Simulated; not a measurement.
# 1T-ZrS2 monolayer in a perpendicular field

What dipole does a perpendicular field induce in the 1T-ZrS2 monolayer, and does the gap follow? A positive field points along +c.

Method: plane-wave DFT, PBE-D3(BJ), built-in PAW.

### 1. Starting point

The cell holds 3 atoms: 2 S and 1 Zr. Its edges and angles: a = 3.680 Å, b = 3.680 Å, c = 37.351 Å, α = 90.0°, β = 90.0°, γ = 120.0°. Vacuum lies along c.

### 2. Relaxing the slab

The starting cell is a guess, so the in-plane lattice and the atoms are relaxed first, with the slab cut off from its images along the normal.

The input, input.yaml:

```yaml
crystal:
  lattice:
    - [3.68, 0.0, 0.0]
    - [-1.84, 3.1869734859, 0.0]
    - [0.0, 0.0, 37.3508041319]
  atoms:
    - { symbol: S, position: [0.6666666667, 0.3333333333, 0.4578214686] }
    - { symbol: Zr, position: [0.0, 0.0, 0.5] }
    - { symbol: S, position: [0.3333333333, 0.6666666667, 0.5421785314] }
  periodic: [true, true, false]
kpoints:
  mp_grid: { grid: [12, 12, 1] }
hamiltonian:
  xc: pbe
  dispersion: d3bj
scf:
  occupations: { method: fermi_dirac, width: 0.05 }
  convergence: { dr2_threshold: 1.0e-09 }
relax:
  f_tol: 0.004
  max_steps: 90
  cell: {}
output:
  write_potential: true
  write_density: true
  volumetric_format: npy
```

The run is started by

```bash
> dft run input.yaml --threads 2 --pin off --max-ram 3072MiB --backend cpu --events-out ev --progress --plain --runs-dir out
```

Numbers of over 12 decimals in the logs are rounded to 6 here.

What it wrote:

```text
Warning: relax.cell: scf.convergence.dr2_threshold = 1e-9 eV is looser than the 1.73466907448e-10 eV advised for a relaxation that steers and ends on the stress (1e-10 eV for each atom of the cell: 3, times the square of relax.cell.stress_2d_tol = 0.05 N/m over 13.2 Å (the atoms' height at the walk's start and 5 Å past either face), 3.802e-2 GPa, over a crystal's default 0.05). What an SCF threshold leaves in a stress goes as its square root, and in the free energy as the threshold itself, and one threshold admits the most on a small cell: [figures from the program's tests cut] Set scf.convergence.dr2_threshold to 1.73466907448e-10 eV or tighter. [rest of the remark cut]
Engine: dft, aarch64-unknown-linux-gnu
Pseudopotentials: kind: paw
Pseudopotential: S, paw, valence charge 6, recommended cutoff 420 eV (normal), S.paw
Pseudopotential: Zr, paw, valence charge 12, recommended cutoff 420 eV (normal), Zr.paw
Functional definition: PBE
  parameter kappa = 0.804
  parameter beta = 0.066725
  exchange = pbe_x(kappa = kappa, mu = beta*pi^2/3)
  correlation = pbe_c(beta = beta)
Crystal: 3 atoms, lattice volume = 438.053 Å³
Basis set: ecut = 420 eV, 8561 PW (Γ), exchange–correlation on 50×50×500 points (8 copies of the dense FFT grid, shifted against one another)
Bands: 16, of which v1, the nominal top of the filled ones, is band 12 counted from 1 (11 counted from 0)
Symmetry: 12 space group operations
Space group: P-3m1 (ITA 164), of the structure as read, at distance tolerance 7.6e-5 Å
k-points: 19 of 144
Non-local potential: S, projectors of the file, l = 0: 2, l = 1: 2, l = 2: 2
Non-local potential: Zr, projectors of the file, l = 0: 3, l = 1: 2, l = 2: 2, l = 3: 2
PAW form: soft (Blöchl's): semilocal exchange-correlation on the pseudo side does not see the compensation charge
PAW one-centre angular grid: S, 110 points (default); XC on 64 Gauss nodes
PAW one-centre angular grid: Zr, 590 points (default); XC on 64 Gauss nodes
Initial density: superposition of atomic densities (neutral atoms: chi_scale 0, normalization atom), corrected by the library's trained network
Initial wavefunctions: pseudopotential atomic-orbital guess
Functional: x = pbe(κ = 0.804, μ = 0.219515), c = pbe(β = 0.066725)
SCF iter   1: F=—  HF=-5993.186078 eV  |F-HF|=—  |Δ(HF+E_count)|=         —  Δρ=4.86e-4  dr2=2.51e-3  ethr=1.77e-3  ⟨swp⟩=11.7  Hψ=2600  notcnv=0
preconditioner: auto → Resta (q_TF=auto, 1.681 Å⁻¹)  ε∞=1.9  [insulator: Δε(μ)=0.804 eV  Ē_g=7.369 eV  σ=0.050 eV  W_gap=1.00  n_scr=18 (ndim 8)  ℏωp=7.1 eV  f_vac=0.810  D(μ)=0.00/eV (n_scr^D=0)  ε∞_Penn≈1.9  vacuum switching on, ρ_ref=3.9e-3 e/Å³]
SCF iter   2: F=—  HF=-5993.186152 eV  |F-HF|=—  |Δ(HF+E_count)|=   7.43e-5  Δρ=2.78e-4  dr2=5.80e-4  ethr=1.05e-5  ⟨swp⟩=3.6  Hψ=863  notcnv=0
SCF iter   3: F=—  HF=-5993.186733 eV  |F-HF|=—  |Δ(HF+E_count)|=   5.80e-4  Δρ=1.61e-4  dr2=3.64e-4  ethr=2.42e-6  ⟨swp⟩=2.8  Hψ=536  notcnv=0
SCF iter   4: F=—  HF=-5993.187036 eV  |F-HF|=—  |Δ(HF+E_count)|=   3.03e-4  Δρ=5.26e-5  dr2=3.09e-5  ethr=1.52e-6  ⟨swp⟩=2.4  Hψ=435  notcnv=0
SCF iter   5: F=—  HF=-5993.187073 eV  |F-HF|=—  |Δ(HF+E_count)|=   3.72e-5  Δρ=1.55e-5  dr2=1.43e-6  ethr=1.29e-7  ⟨swp⟩=2.8  Hψ=560  notcnv=0
SCF iter   6: F=—  HF=-5993.187046 eV  |F-HF|=—  |Δ(HF+E_count)|=   2.70e-5  Δρ=3.27e-6  dr2=7.49e-8  ethr=5.97e-9  ⟨swp⟩=3.1  Hψ=597  notcnv=0
SCF iter   7: F=—  HF=-5993.187046 eV  |F-HF|=—  |Δ(HF+E_count)|=   1.34e-7  Δρ=7.43e-7  dr2=2.71e-9  ethr=3.12e-10  ⟨swp⟩=2.8  Hψ=561  notcnv=0
SCF iter   8: F=-5993.187046 eV  HF=-5993.187046 eV  |F-HF|=2.01e-10  |Δ(HF+E_count)|=   4.70e-9  Δρ=8.53e-8  dr2=3.70e-11  ethr=4.17e-12  ⟨swp⟩=12.1  Hψ=2470  notcnv=0
SCF 1 converged in 8 iterations: F = -5993.187046 eV  dr2 = 3.70e-11
  greatest PAW one-centre occupation: 0.995 electrons in one spin orbital (limit 2), on the Zr atom at site 1 (counted from 0), in its partial waves of l = 0
relax step   1: F+E_penalty+E_count = -5993.18704595 eV  Δ(F+E_penalty+E_count) = +0.000e0 eV  max|allowed force component| = 1.357e0 eV/Å  Δτ_max = 0.0000 Å  P = -3.601 N/m  Ω = 438.053 Å³  fix = [c, alpha, beta]  reactions: c +0.000 N/m  (8 SCF iters, accepted)
Crystal: 3 atoms, lattice volume = 434.444 Å³
Basis set: ecut = 420 eV, 8441 PW (Γ), exchange–correlation on 50×50×500 points (8 copies of the dense FFT grid, shifted against one another)
Initial density: handed on by an earlier stage of this run
Initial wavefunctions: those handed on with the density
iter 1 solved again at ethr=1.18e-3 eV; its pass at ethr=3.10e-3 eV (dr2=2.83e-1 eV) is discarded
SCF iter   1: F=—  HF=-5993.391366 eV  |F-HF|=—  |Δ(HF+E_count)|=         —  Δρ=4.48e-3  dr2=3.38e-1  ethr=1.18e-3  ⟨swp⟩=1.8  Hψ=3020  notcnv=0
preconditioner: auto → Resta (q_TF=auto, 1.684 Å⁻¹)  ε∞=1.8  [insulator: Δε(μ)=1.263 eV  Ē_g=7.771 eV  σ=0.050 eV  W_gap=1.00  n_scr=20 (ndim 8)  ℏωp=7.1 eV  f_vac=0.820  D(μ)=0.00/eV (n_scr^D=0)  ε∞_Penn≈1.8  vacuum switching on, ρ_ref=4.4e-3 e/Å³]
SCF iter   2: F=—  HF=-5993.336794 eV  |F-HF|=—  |Δ(HF+E_count)|=   5.46e-2  Δρ=2.86e-3  dr2=9.39e-2  ethr=1.18e-3  ⟨swp⟩=3.8  Hψ=674  notcnv=0
SCF iter   3: F=—  HF=-5993.317051 eV  |F-HF|=—  |Δ(HF+E_count)|=   1.97e-2  Δρ=8.79e-4  dr2=3.32e-3  ethr=3.91e-4  ⟨swp⟩=2.8  Hψ=618  notcnv=0
SCF iter   4: F=—  HF=-5993.316482 eV  |F-HF|=—  |Δ(HF+E_count)|=   5.69e-4  Δρ=2.55e-4  dr2=2.18e-4  ethr=1.38e-5  ⟨swp⟩=3.2  Hψ=646  notcnv=0
SCF iter   5: F=—  HF=-5993.316504 eV  |F-HF|=—  |Δ(HF+E_count)|=   2.20e-5  Δρ=5.37e-5  dr2=1.69e-5  ethr=9.09e-7  ⟨swp⟩=2.9  Hψ=609  notcnv=0
SCF iter   6: F=—  HF=-5993.316536 eV  |F-HF|=—  |Δ(HF+E_count)|=   3.24e-5  Δρ=1.42e-5  dr2=1.16e-6  ethr=7.02e-8  ⟨swp⟩=3.5  Hψ=688  notcnv=0
SCF iter   7: F=—  HF=-5993.316508 eV  |F-HF|=—  |Δ(HF+E_count)|=   2.81e-5  Δρ=2.75e-6  dr2=3.31e-8  ethr=4.82e-9  ⟨swp⟩=3.4  Hψ=647  notcnv=0
SCF iter   8: F=-5993.316508 eV  HF=-5993.316508 eV  |F-HF|=1.24e-10  |Δ(HF+E_count)|=   2.46e-8  Δρ=3.67e-7  dr2=6.10e-10  ethr=4.17e-12  ⟨swp⟩=10.1  Hψ=2757  notcnv=0
SCF 2 converged in 8 iterations: F = -5993.316508 eV  dr2 = 6.10e-10
relax step   2: F+E_penalty+E_count = -5993.31650808 eV  Δ(F+E_penalty+E_count) = -1.295e-1 eV  max|allowed force component| = 8.165e-1 eV/Å  Δτ_max = 0.1950 Å  P = +1.652 N/m  Ω = 434.444 Å³  energy of the carried Pulay correction = +4.787e-5 eV  fix = [c, alpha, beta]  reactions: c +0.000 N/m  (8 SCF iters, accepted)
Crystal: 3 atoms, lattice volume = 433.782 Å³
Basis set: ecut = 420 eV, 8417 PW (Γ), exchange–correlation on 50×50×500 points (8 copies of the dense FFT grid, shifted against one another)
iter 1 solved again at ethr=2.39e-4 eV; its pass at ethr=3.10e-3 eV (dr2=5.73e-2 eV) is discarded
SCF iter   1: F=—  HF=-5993.384789 eV  |F-HF|=—  |Δ(HF+E_count)|=         —  Δρ=1.80e-3  dr2=5.37e-2  ethr=2.39e-4  ⟨swp⟩=2.3  Hψ=2700  notcnv=0
preconditioner: auto → Resta (q_TF=auto, 1.684 Å⁻¹)  ε∞=1.8  [insulator: Δε(μ)=1.196 eV  Ē_g=7.796 eV  σ=0.050 eV  W_gap=1.00  n_scr=20 (ndim 8)  ℏωp=7.1 eV  f_vac=0.813  D(μ)=0.00/eV (n_scr^D=0)  ε∞_Penn≈1.8  vacuum switching on, ρ_ref=4.4e-3 e/Å³]
SCF iter   2: F=—  HF=-5993.377967 eV  |F-HF|=—  |Δ(HF+E_count)|=   6.82e-3  Δρ=1.29e-3  dr2=2.18e-2  ethr=2.24e-4  ⟨swp⟩=3.3  Hψ=605  notcnv=0
SCF iter   3: F=—  HF=-5993.373827 eV  |F-HF|=—  |Δ(HF+E_count)|=   4.14e-3  Δρ=3.76e-4  dr2=6.50e-4  ethr=9.06e-5  ⟨swp⟩=2.9  Hψ=572  notcnv=0
SCF iter   4: F=—  HF=-5993.373720 eV  |F-HF|=—  |Δ(HF+E_count)|=   1.07e-4  Δρ=1.00e-4  dr2=3.71e-5  ethr=2.71e-6  ⟨swp⟩=3.2  Hψ=612  notcnv=0
SCF iter   5: F=—  HF=-5993.373742 eV  |F-HF|=—  |Δ(HF+E_count)|=   2.23e-5  Δρ=2.10e-5  dr2=1.94e-6  ethr=1.54e-7  ⟨swp⟩=3.2  Hψ=655  notcnv=0
SCF iter   6: F=—  HF=-5993.373713 eV  |F-HF|=—  |Δ(HF+E_count)|=   2.97e-5  Δρ=5.16e-6  dr2=1.65e-7  ethr=8.09e-9  ⟨swp⟩=3.3  Hψ=628  notcnv=0
SCF iter   7: F=—  HF=-5993.373713 eV  |F-HF|=—  |Δ(HF+E_count)|=   2.01e-9  Δρ=1.24e-6  dr2=5.88e-9  ethr=6.86e-10  ⟨swp⟩=3.1  Hψ=610  notcnv=0
SCF iter   8: F=-5993.373713 eV  HF=-5993.373713 eV  |F-HF|=2.58e-10  |Δ(HF+E_count)|=   4.42e-9  Δρ=2.85e-7  dr2=5.16e-10  ethr=4.17e-12  ⟨swp⟩=12.2  Hψ=2479  notcnv=0
SCF 3 converged in 8 iterations: F = -5993.373713 eV  dr2 = 5.16e-10
relax step   3: F+E_penalty+E_count = -5993.37371263 eV  Δ(F+E_penalty+E_count) = -5.720e-2 eV  max|allowed force component| = 5.557e-2 eV/Å  Δτ_max = 0.0769 Å  P = -0.478 N/m  Ω = 433.782 Å³  energy of the carried Pulay correction = +5.670e-5 eV  fix = [c, alpha, beta]  reactions: c -0.000 N/m  (8 SCF iters, accepted)
[...]
relax step   4: F+E_penalty+E_count = -5993.37486542 eV  Δ(F+E_penalty+E_count) = -1.153e-3 eV  max|allowed force component| = 5.883e-3 eV/Å  Δτ_max = 0.0001 Å  P = -0.132 N/m  Ω = 431.599 Å³  energy of the carried Pulay correction = +8.590e-5 eV  fix = [c, alpha, beta]  reactions: c -0.000 N/m  (7 SCF iters, accepted)
[...]
relax step   5: F+E_penalty+E_count = -5993.37499142 eV  Δ(F+E_penalty+E_count) = -1.260e-4 eV  max|allowed force component| = 8.310e-4 eV/Å  Δτ_max = 0.0016 Å  P = +0.002 N/m  Ω = 430.504 Å³  energy of the carried Pulay correction = +1.006e-4 eV  fix = [c, alpha, beta]  reactions: c +0.000 N/m  (6 SCF iters, accepted)
Initial wavefunctions: pseudopotential atomic-orbital guess (no wavefunctions were taken with the density)
iter 1 solved again at ethr=5.96e-8 eV; its pass at ethr=3.10e-3 eV (dr2=1.43e-5 eV) is discarded
SCF iter   1: F=—  HF=-5993.374880 eV  |F-HF|=—  |Δ(HF+E_count)|=         —  Δρ=6.31e-6  dr2=2.09e-8  ethr=5.96e-8  ⟨swp⟩=6.1  Hψ=4251  notcnv=0
preconditioner: auto → Resta (q_TF=auto, 1.686 Å⁻¹)  ε∞=1.8  [insulator: Δε(μ)=1.104 eV  Ē_g=7.767 eV  σ=0.050 eV  W_gap=1.00  n_scr=20 (ndim 8)  ℏωp=7.2 eV  f_vac=0.814  D(μ)=0.00/eV (n_scr^D=0)  ε∞_Penn≈1.8  vacuum switching on, ρ_ref=4.4e-3 e/Å³]
SCF iter   2: F=—  HF=-5993.374875 eV  |F-HF|=—  |Δ(HF+E_count)|=   4.69e-6  Δρ=3.14e-6  dr2=5.16e-9  ethr=8.72e-11  ⟨swp⟩=4.3  Hψ=898  notcnv=0
SCF iter   3: F=—  HF=-5993.374875 eV  |F-HF|=—  |Δ(HF+E_count)|=   1.58e-8  Δρ=8.09e-7  dr2=4.75e-9  ethr=2.15e-11  ⟨swp⟩=2.2  Hψ=549  notcnv=0
SCF iter   4: F=-5993.374875 eV  HF=-5993.374875 eV  |F-HF|=3.46e-11  |Δ(HF+E_count)|=  4.54e-10  Δρ=2.18e-7  dr2=1.02e-10  ethr=4.17e-12  ⟨swp⟩=13.5  Hψ=3004  notcnv=0
SCF 6 converged in 4 iterations: F = -5993.374875 eV  dr2 = 1.02e-10
relax step   6: F+E_penalty+E_count = -5993.37487533 eV  Δ(F+E_penalty+E_count) = +1.161e-4 eV  max|allowed force component| = 9.066e-4 eV/Å  Δτ_max = 0.0000 Å  P = +0.002 N/m  Ω = 430.504 Å³  fix = [c, alpha, beta]  reactions: c +0.000 N/m  stress off target by 2.35e-3 N/m on what of the cell is left free  SCF on the basis re-selected at this cell (its energy is not comparable with the rows above)  (4 SCF iters)
basis re-selected at this cell: Δ(F+E_penalty+E_count) = +1.161e-4 eV, ΔP = +0.001 N/m vs the last step (what re-selecting the basis moved, of the pressure what is left beyond the Pulay correction that the steps carried, after the strain that the cell walked since its last selection, with what the two solves' SCF thresholds leave and, on support functions, any second-order correction that the steps lacked; it is no m [...]
SCF converged after 4 iterations
Free energy (F): -5993.374875 eV
Harris-Foulkes:  -5993.374875 eV  (|F-HF|=3.46e-11)
Internal energy: -5993.374874 eV  (E = F + TS)
E sigma→0 (E₀):  -5993.374875 eV
Entropy (-TS):   -0.000001 eV (-0.000 meV/atom)
Fermi energy:    -5.874729 eV
--- Per-component energies (eV) ---
  E_band       = -485.137462
  E_kinetic    = 546.671421
  E_local      = -37127.017024  (includes V_loc(G=0)·N_el)
  E_nonlocal   = 134.566399
  E_hartree    = 18208.338013
  E_xc         = -356.797247
  E_vxc        = -366.834835  (∫ρ·V_xc dr)
  E_paw        = -4153.830756  (= ΣΔE_a)
  E_vpaw       = -89.198759  (= ΣTr[D̂ρ^β])
  E_aug_tail   = 0.000027  (compensation charges beyond the density's cutoff)
  E_ewald      = 16755.431032
  E_disp       = -0.736741  (pairwise vdW)
  E_smearing   = -0.000001  (= −TS)
  E_closure    = -0.000000  (closes the sum)
  Σ components = -5993.374875   (vs F -5993.374875, Δ=0.00e0)
--- Forces (eV/Å), atoms counted from 1 ---
  atom   1  S     -0.00000000    -0.00000000    -0.00090656
  atom   2  Zr     0.00000000     0.00000000     0.00000000
  atom   3  S      0.00000000     0.00000000     0.00090656
  max |Σ_I F_I| component: 2.17e-19 eV/Å
--- 2D stress c σ (N/m, compression-positive) ---
        0.002354      -0.000000       0.000000
       -0.000000       0.002354      -0.000000
        0.000000      -0.000000       0.000000
  P = ½ c Tr σ = 0.0024 N/m
--- Band table (eV; the first three rows and the last of 19) ---
  k-point 0: bands = [... 8 lower, -9.0194, -7.2882, -6.4033, -6.4033, -4.7209, -4.7209, -3.8299, -1.1777]
  k-point 1: bands = [... 8 lower, -8.9764, -7.1160, -6.8758, -6.6087, -4.6525, -4.4702, -3.7290, -1.5365]
  k-point 2: bands = [... 8 lower, -8.8717, -7.8118, -6.9770, -6.8639, -4.7212, -3.9827, -3.4651, -1.9137]
  k-point 18: bands = [... 8 lower, -9.5156, -8.2463, -8.2463, -7.9885, -3.9621, -3.2334, -3.2334, -1.0531]
  the weakly bound empty levels are not read free of the cell's end (no_gap_told)
--- Relaxed structure (5 steps of the walk, 5 accepted, 1 SCFs on fresh bases) ---
  F+E_penalty+E_count = -5993.37487533 eV   max|allowed force component| = 9.066e-4 eV/Å   (the final SCF, on the basis selected at the relaxed cell)
  cell:  # Å, volume = 430.5041 Å³
    - [3.648155, 0, 0]
    - [-1.824078, 3.159395, 0]
    - [0, 0, 37.3508041319]
  atoms:
    - { symbol: S, position: [0.666667, 0.333333, 0.460945] }
    - { symbol: Zr, position: [0, 0, 0.5] }
    - { symbol: S, position: [0.333333, 0.666667, 0.539055] }
```

Run time: 21 s. Hardware: 2 threads of Arm Neoverse V2, shared host; peak memory 0.63 GiB.

Step by step:

| step | energy less that of the first step (eV) | largest force component (eV/Å) | volume (Å³) |
| --- | --- | --- | --- |
| 1 | 0.0000 | 1.3574 | 438.05 |
| 2 | -0.1295 | 0.8165 | 434.44 |
| 3 | -0.1867 | 0.0556 | 433.78 |
| 4 | -0.1878 | 0.0059 | 431.60 |
| 5 | -0.1879 | 0.0008 | 430.50 |
| 6* | -0.1878 | 0.0009 | 430.50 |

Relaxation steps marked * repeat the geometry before them on a plane-wave basis chosen anew for their cell, so energy and pressure can jump there.

The run keeps the 12 symmetry operations that it works with, so distortions that break them were not tested.

| cell as run | before | after | change |
| --- | --- | --- | --- |
| a (Å) | 3.680 | 3.648 | -0.9 % |
| b (Å) | 3.680 | 3.648 | -0.9 % |

The atoms that moved most (Å, along periodic axes as changes of fractional coordinates times the final cell, across vacuum about the mean position):

| atom | dx | dy | dz | length |
| --- | --- | --- | --- | --- |
| S1 | 0.000 | 0.000 | 0.117 | 0.117 |
| S3 | 0.000 | 0.000 | -0.117 | 0.117 |

Final coordinates:

```cif
data_structure
_symmetry_space_group_name_H-M 'P 1'
_symmetry_Int_Tables_number 1
_cell_length_a 3.6482
_cell_length_b 3.6482
_cell_length_c 37.3508
_cell_angle_alpha 90.000
_cell_angle_beta 90.000
_cell_angle_gamma 120.000
_cell_volume 430.50
loop_
_atom_site_label
_atom_site_type_symbol
_atom_site_fract_x
_atom_site_fract_y
_atom_site_fract_z
_atom_site_occupancy
S1 S 0.66667 0.33333 0.46094 1
Zr2 Zr 0.00000 0.00000 0.50000 1
S3 S 0.33333 0.66667 0.53906 1
```

The lattice constant a goes from 3.680 to 3.648 Å.

[end of part 1 of 2]

[Logs are printed without paths, hosts, clocks, repeated set-up lines and the standing remarks that a program may print on its own settings, such as how far it seeks lower states.]

[Hosts, paths, dates, database ids (printed as entryN), source tags and the programs' standing remarks are cut or masked in the printed files.]

[Maps of the electrostatic potential energy from the program leave out the sawtooth potential of an applied field or a dipole correction, so their vacuum need not be flat; planar profiles and work functions include it.]
